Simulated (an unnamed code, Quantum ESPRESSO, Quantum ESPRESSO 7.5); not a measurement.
# Cl-GaAs-Cl chair, 1 layer in a field-effect set-up

How rigid are the bands of Cl-GaAs-Cl chair, 1 layer under field-effect doping?

Calculated with Quantum ESPRESSO 7.5; plane-wave DFT, PBE, GBRV ultrasoft pseudopotentials (geometry by the unnamed code with PAW datasets; geometry under PBE).

### Step 1. Set-up

The cell holds 4 atoms: 2 Cl, 1 As and 1 Ga. Cell: a = 3.977 Å, b = 3.977 Å, c = 27.253 Å, α = 90.0°, β = 90.0°, γ = 120.0°. Vacuum lies along c.

This sheet is a model structure: its symmetry is held, and its stability is not tested here.

### Step 2. Geometry from the unnamed code

The geometry comes first, from a plane-wave PAW code, so that the later runs on this slab share one structure.

File input.yaml:

```yaml
crystal:
  lattice:
    - [3.9765, 0.0, 0.0]
    - [-1.98825, 3.4437500181, 0.0]
    - [0.0, 0.0, 27.2533333333]
  atoms:
    - { symbol: Cl, position: [0.6666666667, 0.3333333333, 0.4036203523] }
    - { symbol: As, position: [0.6666666667, 0.3333333333, 0.4847113503] }
    - { symbol: Ga, position: [0.3333333333, 0.6666666667, 0.5141878669] }
    - { symbol: Cl, position: [0.3333333333, 0.6666666667, 0.5963796477] }
kpoints:
  mp_grid: { grid: [12, 12, 1] }
hamiltonian:
  xc: pbe
scf:
  occupations: { method: fermi_dirac, width: 0.05 }
  convergence: { dr2_threshold: 1.0e-08 }
efield:
  axis: 3
  dipole_correction: true
  ramp_position: 0.97
  ramp_width: 0.04
relax:
  f_tol: 0.01
  cell: { fix: [c, alpha, beta] }
output:
  write_potential: true
  write_density: true
  volumetric_format: npy
```

The run is started by

```sh
$ dft run input.yaml --threads 4 --pin off --max-ram 8192MiB --backend cpu --events-out ev --progress --plain --runs-dir out
```

Numbers of over 12 decimals in the logs are rounded to 6 here.

The log of the run:

```text
Warning: relax.cell: scf.convergence.dr2_threshold = 1e-8 eV is looser than the 4e-10 eV advised for a relaxation that steers and ends on the stress (1e-10 eV for each atom of the cell: 4). What an SCF threshold leaves in a stress goes as its square root, and in the free energy as the threshold itself, and one threshold admits the most on a small cell: [figures from the program's tests cut] Set scf.convergence.dr2_threshold to 4e-10 eV or tighter. The threshold is an SCF's pass mark: one that does not reach it within its budget of iterations ends unconverged, or closes short of it on a stop that the run arms, and scf.convergence.dr2_threshold's page says what that costs each kind of run
Engine: dft, aarch64-unknown-linux-gnu
Pseudopotentials: kind: paw
Pseudopotential: Cl, paw, valence charge 7, recommended cutoff 420 eV (normal), Cl.paw
Pseudopotential: As, paw, valence charge 15, recommended cutoff 420 eV (normal), As.paw
Pseudopotential: Ga, paw, valence charge 13, recommended cutoff 420 eV (normal), Ga.paw
Functional definition: PBE
  parameter kappa = 0.804
  parameter beta = 0.066725
  exchange = pbe_x(kappa = kappa, mu = beta*pi^2/3)
  correlation = pbe_c(beta = beta)
Crystal: 4 atoms, lattice volume = 373.209 Å³
Basis set: ecut = 420 eV, 7339 PW (Γ), exchange–correlation on 54×54×384 points (8 copies of the dense FFT grid, shifted against one another)
Bands: 26, of which v1, the nominal top of the filled ones, is band 21 counted from 1 (20 counted from 0)
Symmetry: 6 space group operations
Space group: P3m1 (ITA 156), of the structure as read, at distance tolerance 7.2e-5 Å
k-points: 19 of 144 (time reversal used)
Non-local potential: Cl, projectors of the file, l = 0: 2, l = 1: 2, l = 2: 2
Non-local potential: As, projectors of the file, l = 0: 2, l = 1: 2, l = 2: 3, l = 3: 1
Non-local potential: Ga, projectors of the file, l = 0: 2, l = 1: 2, l = 2: 3, l = 3: 1
PAW form: soft (Blöchl's): semilocal exchange-correlation on the pseudo side does not see the compensation charge
PAW one-centre angular grid: Cl, 110 points (default); XC on 64 Gauss nodes
PAW one-centre angular grid: As, 590 points (default); XC on 64 Gauss nodes
PAW one-centre angular grid: Ga, 590 points (default); XC on 64 Gauss nodes
Initial density: superposition of atomic densities (neutral atoms: chi_scale 0, normalization atom), corrected by the library's trained network
Initial wavefunctions: pseudopotential atomic-orbital guess
Functional: x = pbe(κ = 0.804, μ = 0.219515), c = pbe(β = 0.066725)
SCF iter   1: F=—  HF=-10800.458818 eV  |F-HF|=—  |Δ(HF+E_count)|=         —  Δρ=1.12e-3  dr2=7.46e-3  ethr=1.77e-3  p=-0.103 e·Å  D=-4.97e-2 V/Å  ΔV_dip=1.36 eV  dr2_dipole=5.46e-4  V_vac-E_F(+/−)=6.46/5.10 eV  ⟨swp⟩=7.7  Hψ=2671  notcnv=0
efield: sawtooth ramp at fractional position 0.9700 (set: `efield.ramp_position`, or a place that a band, a saddle search or an elastic batch's reference lends), width 0.0400; the density the first Hamiltonian is built on has a dipole p = -0.103 e·Å; the dipole correction subtracts the counter field D = -4.97e-2 V/Å, which shifts the + side's vacuum level by +1.36 eV against the − side's; the planar-averaged density in the ramp window peaks in size at 3.2e-6 e/Å³
preconditioner: auto → Resta (q_TF=auto, 1.896 Å⁻¹)  ε∞=1.7  [insulator: Δε(μ)=1.384 eV  Ē_g=13.087 eV  σ=0.050 eV  W_gap=1.00  n_scr=46 (ndim 8)  ℏωp=10.9 eV  f_vac=0.699  D(μ)=0.00/eV (n_scr^D=0)  ε∞_Penn≈1.7  vacuum switching on, ρ_ref=1.2e-2 e/Å³]
SCF iter   2: F=—  HF=-10800.459273 eV  |F-HF|=—  |Δ(HF+E_count)|=   4.55e-4  Δρ=5.94e-4  dr2=3.87e-3  ethr=1.78e-5  p=-0.087 e·Å  D=-4.22e-2 V/Å  ΔV_dip=1.15 eV  dr2_dipole=7.31e-4  V_vac-E_F(+/−)=6.34/5.19 eV  ⟨swp⟩=3.4  Hψ=1171  notcnv=0  defer=8
SCF iter   3: F=—  HF=-10800.459099 eV  |F-HF|=—  |Δ(HF+E_count)|=   1.74e-4  Δρ=3.30e-4  dr2=1.43e-3  ethr=9.22e-6  p=-0.099 e·Å  D=-4.79e-2 V/Å  ΔV_dip=1.31 eV  dr2_dipole=3.38e-4  V_vac-E_F(+/−)=6.42/5.12 eV  ⟨swp⟩=2.1  Hψ=604  notcnv=0  defer=8
SCF iter   4: F=—  HF=-10800.459056 eV  |F-HF|=—  |Δ(HF+E_count)|=   4.28e-5  Δρ=1.60e-4  dr2=1.84e-4  ethr=3.40e-6  p=-0.095 e·Å  D=-4.59e-2 V/Å  ΔV_dip=1.25 eV  dr2_dipole=3.10e-5  V_vac-E_F(+/−)=6.39/5.14 eV  ⟨swp⟩=1.5  Hψ=522  notcnv=0  defer=8
SCF iter   5: F=—  HF=-10800.459123 eV  |F-HF|=—  |Δ(HF+E_count)|=   6.68e-5  Δρ=5.94e-5  dr2=2.07e-5  ethr=4.37e-7  p=-0.093 e·Å  D=-4.50e-2 V/Å  ΔV_dip=1.23 eV  dr2_dipole=2.82e-6  V_vac-E_F(+/−)=6.38/5.15 eV  ⟨swp⟩=2.2  Hψ=718  notcnv=0  defer=8
SCF iter   6: F=—  HF=-10800.459134 eV  |F-HF|=—  |Δ(HF+E_count)|=   1.13e-5  Δρ=1.47e-5  dr2=9.54e-7  ethr=4.92e-8  p=-0.092 e·Å  D=-4.47e-2 V/Å  ΔV_dip=1.22 eV  dr2_dipole=3.90e-8  V_vac-E_F(+/−)=6.38/5.16 eV  ⟨swp⟩=2.1  Hψ=674  notcnv=0  defer=8
SCF iter   7: F=—  HF=-10800.459213 eV  |F-HF|=—  |Δ(HF+E_count)|=   7.84e-5  Δρ=4.63e-6  dr2=1.16e-7  ethr=2.27e-9  p=-0.092 e·Å  D=-4.47e-2 V/Å  ΔV_dip=1.22 eV  dr2_dipole=3.20e-10  V_vac-E_F(+/−)=6.37/5.16 eV  ⟨swp⟩=2.2  Hψ=802  notcnv=0  defer=8
SCF iter   8: F=—  HF=-10800.459213 eV  |F-HF|=—  |Δ(HF+E_count)|=   1.22e-7  Δρ=1.32e-6  dr2=1.26e-8  ethr=2.76e-10  p=-0.092 e·Å  D=-4.47e-2 V/Å  ΔV_dip=1.22 eV  dr2_dipole=2.72e-11  V_vac-E_F(+/−)=6.38/5.16 eV  ⟨swp⟩=2.0  Hψ=667  notcnv=0  defer=8
SCF iter   9: F=-10800.459213 eV  HF=-10800.459213 eV  |F-HF|=4.46e-9  |Δ(HF+E_count)|=   1.87e-8  Δρ=6.50e-7  dr2=1.68e-9  ethr=2.38e-11  p=-0.092 e·Å  D=-4.47e-2 V/Å  ΔV_dip=1.22 eV  dr2_dipole=9.06e-14  V_vac-E_F(+/−)=6.38/5.16 eV  ⟨swp⟩=8.4  Hψ=3042  notcnv=0
SCF 1 converged in 9 iterations: F = -10800.459213 eV  dr2 = 1.68e-9
  greatest PAW one-centre occupation: 0.999 electrons in one spin orbital (limit 2), on the As atom at site 1 (counted from 0), in its partial waves of l = 2
relax step   1: F+E_penalty+E_count = -10800.45921284 eV  Δ(F+E_penalty+E_count) = +0.000e0 eV  max|allowed force component| = 1.094e0 eV/Å  Δτ_max = 0.0000 Å  P = +0.285 GPa  Ω = 373.209 Å³  fix = [c, alpha, beta]  reactions: c -1.393 GPa  (9 SCF iters, accepted)
Crystal: 4 atoms, lattice volume = 398.323 Å³
Basis set: ecut = 420 eV, 7699 PW (Γ), exchange–correlation on 54×54×384 points (8 copies of the dense FFT grid, shifted against one another)
Initial density: handed on by an earlier stage of this run
Initial wavefunctions: those handed on with the density
iter 1 solved again at ethr=1.52e-4 eV; its pass at ethr=3.10e-3 eV (dr2=6.39e-2 eV) is discarded
[...]
relax step   5: F+E_penalty+E_count = -10800.63785708 eV  Δ(F+E_penalty+E_count) = -8.658e-5 eV  max|allowed force component| = 6.407e-3 eV/Å  Δτ_max = 0.0024 Å  P = +0.003 GPa  Ω = 413.429 Å³  energy of the carried Pulay correction = -1.193e-3 eV  fix = [c, alpha, beta]  reactions: c +0.004 GPa  (6 SCF iters, accepted)
Basis set: ecut = 420 eV, 7933 PW (Γ), exchange–correlation on 60×60×384 points (8 copies of the dense FFT grid, shifted against one another)
Initial wavefunctions: pseudopotential atomic-orbital guess (no wavefunctions were taken with the density)
iter 1 solved again at ethr=4.91e-7 eV; its pass at ethr=3.10e-3 eV (dr2=2.06e-4 eV) is discarded
SCF iter   1: F=—  HF=-10800.625369 eV  |F-HF|=—  |Δ(HF+E_count)|=         —  Δρ=3.20e-4  dr2=1.25e-5  ethr=4.91e-7  p=-0.077 e·Å  D=-3.37e-2 V/Å  ΔV_dip=0.92 eV  dr2_dipole=3.72e-9  V_vac-E_F(+/−)=6.63/5.71 eV  ⟨swp⟩=3.0  Hψ=3857  notcnv=0
efield: sawtooth ramp at fractional position 0.9700 (set: `efield.ramp_position`, or a place that a band, a saddle search or an elastic batch's reference lends), width 0.0400; the density the first Hamiltonian is built on has a dipole p = -0.077 e·Å; the dipole correction subtracts the counter field D = -3.37e-2 V/Å, which shifts the + side's vacuum level by +0.92 eV against the − side's; the planar-averaged density in the ramp window peaks in size at 2.7e-6 e/Å³
preconditioner: auto → Resta (q_TF=auto, 1.864 Å⁻¹)  ε∞=1.6  [insulator: Δε(μ)=0.732 eV  Ē_g=13.028 eV  σ=0.050 eV  W_gap=1.00  n_scr=46 (ndim 8)  ℏωp=10.3 eV  f_vac=0.708  D(μ)=0.00/eV (n_scr^D=0)  ε∞_Penn≈1.6  vacuum switching on, ρ_ref=1.2e-2 e/Å³]
SCF iter   2: F=—  HF=-10800.635385 eV  |F-HF|=—  |Δ(HF+E_count)|=   1.00e-2  Δρ=1.61e-4  dr2=3.89e-6  ethr=2.98e-8  p=-0.077 e·Å  D=-3.37e-2 V/Å  ΔV_dip=0.92 eV  dr2_dipole=1.03e-8  V_vac-E_F(+/−)=6.63/5.71 eV  ⟨swp⟩=2.3  Hψ=936  notcnv=0
SCF iter   3: F=—  HF=-10800.639138 eV  |F-HF|=—  |Δ(HF+E_count)|=   3.75e-3  Δρ=4.28e-5  dr2=1.71e-6  ethr=9.26e-9  p=-0.077 e·Å  D=-3.37e-2 V/Å  ΔV_dip=0.92 eV  dr2_dipole=7.68e-8  V_vac-E_F(+/−)=6.63/5.71 eV  ⟨swp⟩=2.3  Hψ=829  notcnv=0
SCF iter   4: F=—  HF=-10800.639495 eV  |F-HF|=—  |Δ(HF+E_count)|=   3.57e-4  Δρ=1.02e-5  dr2=2.85e-7  ethr=4.07e-9  p=-0.077 e·Å  D=-3.37e-2 V/Å  ΔV_dip=0.92 eV  dr2_dipole=5.73e-8  V_vac-E_F(+/−)=6.63/5.71 eV  ⟨swp⟩=2.7  Hψ=768  notcnv=0
SCF iter   5: F=—  HF=-10800.639523 eV  |F-HF|=—  |Δ(HF+E_count)|=   2.78e-5  Δρ=3.70e-6  dr2=1.10e-7  ethr=6.78e-10  p=-0.077 e·Å  D=-3.37e-2 V/Å  ΔV_dip=0.92 eV  dr2_dipole=2.32e-8  V_vac-E_F(+/−)=6.63/5.71 eV  ⟨swp⟩=2.0  Hψ=627  notcnv=0
SCF iter   6: F=—  HF=-10800.639526 eV  |F-HF|=—  |Δ(HF+E_count)|=   3.81e-6  Δρ=1.45e-6  dr2=1.23e-8  ethr=2.62e-10  p=-0.077 e·Å  D=-3.37e-2 V/Å  ΔV_dip=0.92 eV  dr2_dipole=2.23e-9  V_vac-E_F(+/−)=6.63/5.71 eV  ⟨swp⟩=1.3  Hψ=530  notcnv=0
SCF iter   7: F=-10800.639528 eV  HF=-10800.639528 eV  |F-HF|=8.51e-8  |Δ(HF+E_count)|=   1.22e-6  Δρ=3.44e-7  dr2=8.94e-10  ethr=2.38e-11  p=-0.077 e·Å  D=-3.37e-2 V/Å  ΔV_dip=0.92 eV  dr2_dipole=6.73e-11  V_vac-E_F(+/−)=6.63/5.71 eV  ⟨swp⟩=12.1  Hψ=3268  notcnv=0
SCF 6 converged in 7 iterations: F = -10800.639528 eV  dr2 = 8.94e-10
relax step   6: F+E_penalty+E_count = -10800.63952766 eV  Δ(F+E_penalty+E_count) = -1.671e-3 eV  max|allowed force component| = 6.693e-3 eV/Å  Δτ_max = 0.0000 Å  P = +0.007 GPa  Ω = 413.429 Å³  fix = [c, alpha, beta]  reactions: c +0.004 GPa  stress off target by 7.79e-3 GPa on what of the cell is left free  SCF on the basis re-selected at this cell (its energy is not comparable with the rows above)  (7 SCF iters)
basis re-selected at this cell: Δ(F+E_penalty+E_count) = -1.671e-3 eV, ΔP = +0.004 GPa vs the last step (what re-selecting the basis moved, of the pressure what is left beyond the Pulay correction that the steps carried, after the strain that the cell walked since its last selection, with what the two solves' SCF thresholds leave and, on support functions, any second-order correction that the steps lacked; it is no measure of the basis error at this ecutwfc). The dense FFT grid was sized anew with the basis: this SCF ran on 30×30×192 points, the steps before it on 27×27×192, so part of this shift can come from that change (see relax.cell in the input reference). [rest of the remark cut]
WARN: The output density's exchange-correlation potential varies sharply where the density is thin. Do not read a vacuum level from v_tot or v_xc, or from such a field of the output density. On a cell that repeats whose density bears no net charge and no dipole along the vacuum's axis use v_es (v_loc + v_h of the components); under efield.dipole_correction with no amplitude use v_es + v_field, which holds any externa [...]
SCF converged after 7 iterations
Free energy (F): -10800.639528 eV
Harris-Foulkes:  -10800.639528 eV  (|F-HF|=8.51e-8)
Internal energy: -10800.639512 eV  (E = F + TS)
E sigma→0 (E₀):  -10800.639520 eV
Entropy (-TS):   -0.000016 eV (-0.004 meV/atom)
Fermi energy:    -3.529491 eV
Dipole field:    D = -0.033695 V/Å  (p = -0.076986 e·Å, saw-weighted, corrected)
Work function:   Φ+ = 6.6297 eV   Φ− = 5.7113 eV
Levels:          The Fermi level and band energies are counted from a zero that moves with the ramp; work functions are not
--- Per-component energies (eV) ---
  E_band       = -787.813806
  E_kinetic    = 537.445594
  E_local      = -35895.212882  (includes V_loc(G=0)·N_el)
  E_nonlocal   = -187.344067
  E_hartree    = 17654.956166
  E_xc         = -360.052167
  E_vxc        = -377.844406  (∫ρ·V_xc dr)
  E_paw        = -5143.818535  (= ΣΔE_a)
  E_vpaw       = -175.126861  (= ΣTr[D̂ρ^β])
  E_aug_tail   = 0.000092  (compensation charges beyond the density's cutoff)
  E_efield     = 0.001297  (sawtooth field / dipole correction)
  E_vefield    = 0.356818  (∫n·V_field dr)
  E_ewald      = 12593.384992
  E_smearing   = -0.000016  (= −TS)
  E_closure    = 0.000000  (closes the sum)
  Σ components = -10800.639528   (vs F -10800.639528, Δ=0.00e0)
--- Forces (eV/Å), atoms counted from 1 ---
  atom   1  Cl     0.00000000     0.00000000    -0.00563570
  atom   2  As     0.00000000    -0.00000000     0.00669258
  atom   3  Ga     0.00000000     0.00000000    -0.00085788
  atom   4  Cl     0.00000000     0.00000000    -0.00020052
  max |Σ_I F_I| component: 1.51e-6 eV/Å
--- Stress (GPa, compression-positive) ---
        0.007795       0.000000       0.000000
        0.000000       0.007795      -0.000000
        0.000000      -0.000000       0.004336
  P = ⅓ Tr σ = 0.0066 GPa (0.066 kbar)
--- Band table (eV; the first three rows and the last of 19) ---
  k-point 0: bands = [... 17 lower, -5.3509, -5.3509, -3.9285, -3.9285, -3.1967, -1.7758, 0.6785, 0.6785, ... 1 higher]
  k-point 1: bands = [... 17 lower, -5.4375, -5.3742, -4.4654, -3.9952, -2.5343, -1.7247, 0.5831, 0.8885, ... 1 higher]
  k-point 2: bands = [... 17 lower, -5.6429, -5.4366, -5.0096, -4.1518, -1.8062, -1.5865, 0.6265, 1.4503, ... 1 higher]
  k-point 18: bands = [... 17 lower, -6.2239, -5.8498, -5.7199, -5.2027, -0.9634, 0.6561, 2.0430, 2.0845, ... 1 higher]
--- Relaxed structure (5 steps of the walk, 5 accepted, 1 SCFs on fresh bases) ---
  F+E_penalty+E_count = -10800.63952766 eV   max|allowed force component| = 6.693e-3 eV/Å   (the final SCF, on the basis selected at the relaxed cell)
  cell:  # Å, volume = 413.4287 Å³
    - [4.185286, 0.0, 0]
    - [-2.092643, 3.624564, 0]
    - [0, 0, 27.2533333333]
  atoms:
    - { symbol: Cl, position: [0.666667, 0.333333, 0.406215] }
    - { symbol: As, position: [0.666667, 0.333333, 0.486689] }
    - { symbol: Ga, position: [0.333333, 0.666667, 0.513321] }
    - { symbol: Cl, position: [0.333333, 0.666667, 0.592674] }
```

The job ended after 28 s (4 threads of Arm Neoverse V1, shared host; peak memory 0.77 GiB; 1.8 min of CPU time).

Relaxation path:

| step | energy less that of the first step (eV) | largest force component (eV/Å) | pressure (GPa) | volume (Å³) |
| --- | --- | --- | --- | --- |
| 1 | 0.0000 | 1.0941 | 0.29 | 373.21 |
| 2 | -0.1483 | 0.4546 | 0.36 | 398.32 |
| 3 | -0.1633 | 0.3910 | -0.17 | 417.39 |
| 4 | -0.1786 | 0.0435 | 0.00 | 413.74 |
| 5 | -0.1786 | 0.0064 | 0.00 | 413.43 |
| 6* | -0.1803 | 0.0067 | 0.01 | 413.43 |

Relaxation steps marked * repeat the geometry before them on a plane-wave basis chosen anew for their cell, so energy and pressure can jump there.

| cell as run | before | after | change |
| --- | --- | --- | --- |
| a (Å) | 3.977 | 4.185 | +5.3 % |
| b (Å) | 3.977 | 4.185 | +5.3 % |

The atoms that moved most (Å, along periodic axes as changes of fractional coordinates times the final cell, across vacuum about the mean position):

| atom | dx | dy | dz | length |
| --- | --- | --- | --- | --- |
| Cl4 | 0.000 | 0.000 | -0.101 | 0.101 |
| Cl1 | 0.000 | 0.000 | 0.071 | 0.071 |
| As2 | 0.000 | 0.000 | 0.054 | 0.054 |
| Ga3 | 0.000 | 0.000 | -0.024 | 0.024 |

Final coordinates:

```xyz
4
Lattice="4.1853 0.0000 0.0000 -2.0926 3.6246 0.0000 0.0000 0.0000 27.2533" Properties=species:S:1:pos:R:3
Cl    2.0926    1.2082   11.0707
As    2.0926    1.2082   13.2639
Ga    0.0000    2.4164   13.9897
Cl    0.0000    2.4164   16.1523
```

Numbers from this step:

* free energy: -10800.6395 eV
* Fermi energy: -3.529 eV
* gap by band count: 0.7318 eV
* symmetry operations: 6
* dipole along the normal: -0.07699 e·Å
* vacuum level at the upper face over a Fermi level inside the gap: 6.630 eV
* vacuum level at the lower face over a Fermi level inside the gap: 5.711 eV

(Part 1 of 8 ends here.)

[Logs are printed without paths, hosts, clocks, repeated set-up lines and the standing remarks that a program may print on its own settings, such as how far it seeks lower states.]

[Hosts, paths, dates, database ids (printed as entryN), source tags and the programs' standing remarks are cut or masked in the printed files.]

[Maps of the electrostatic potential energy from the unnamed code leave out the sawtooth potential of an applied field or a dipole correction, so their vacuum need not be flat; planar profiles and work functions include it.]
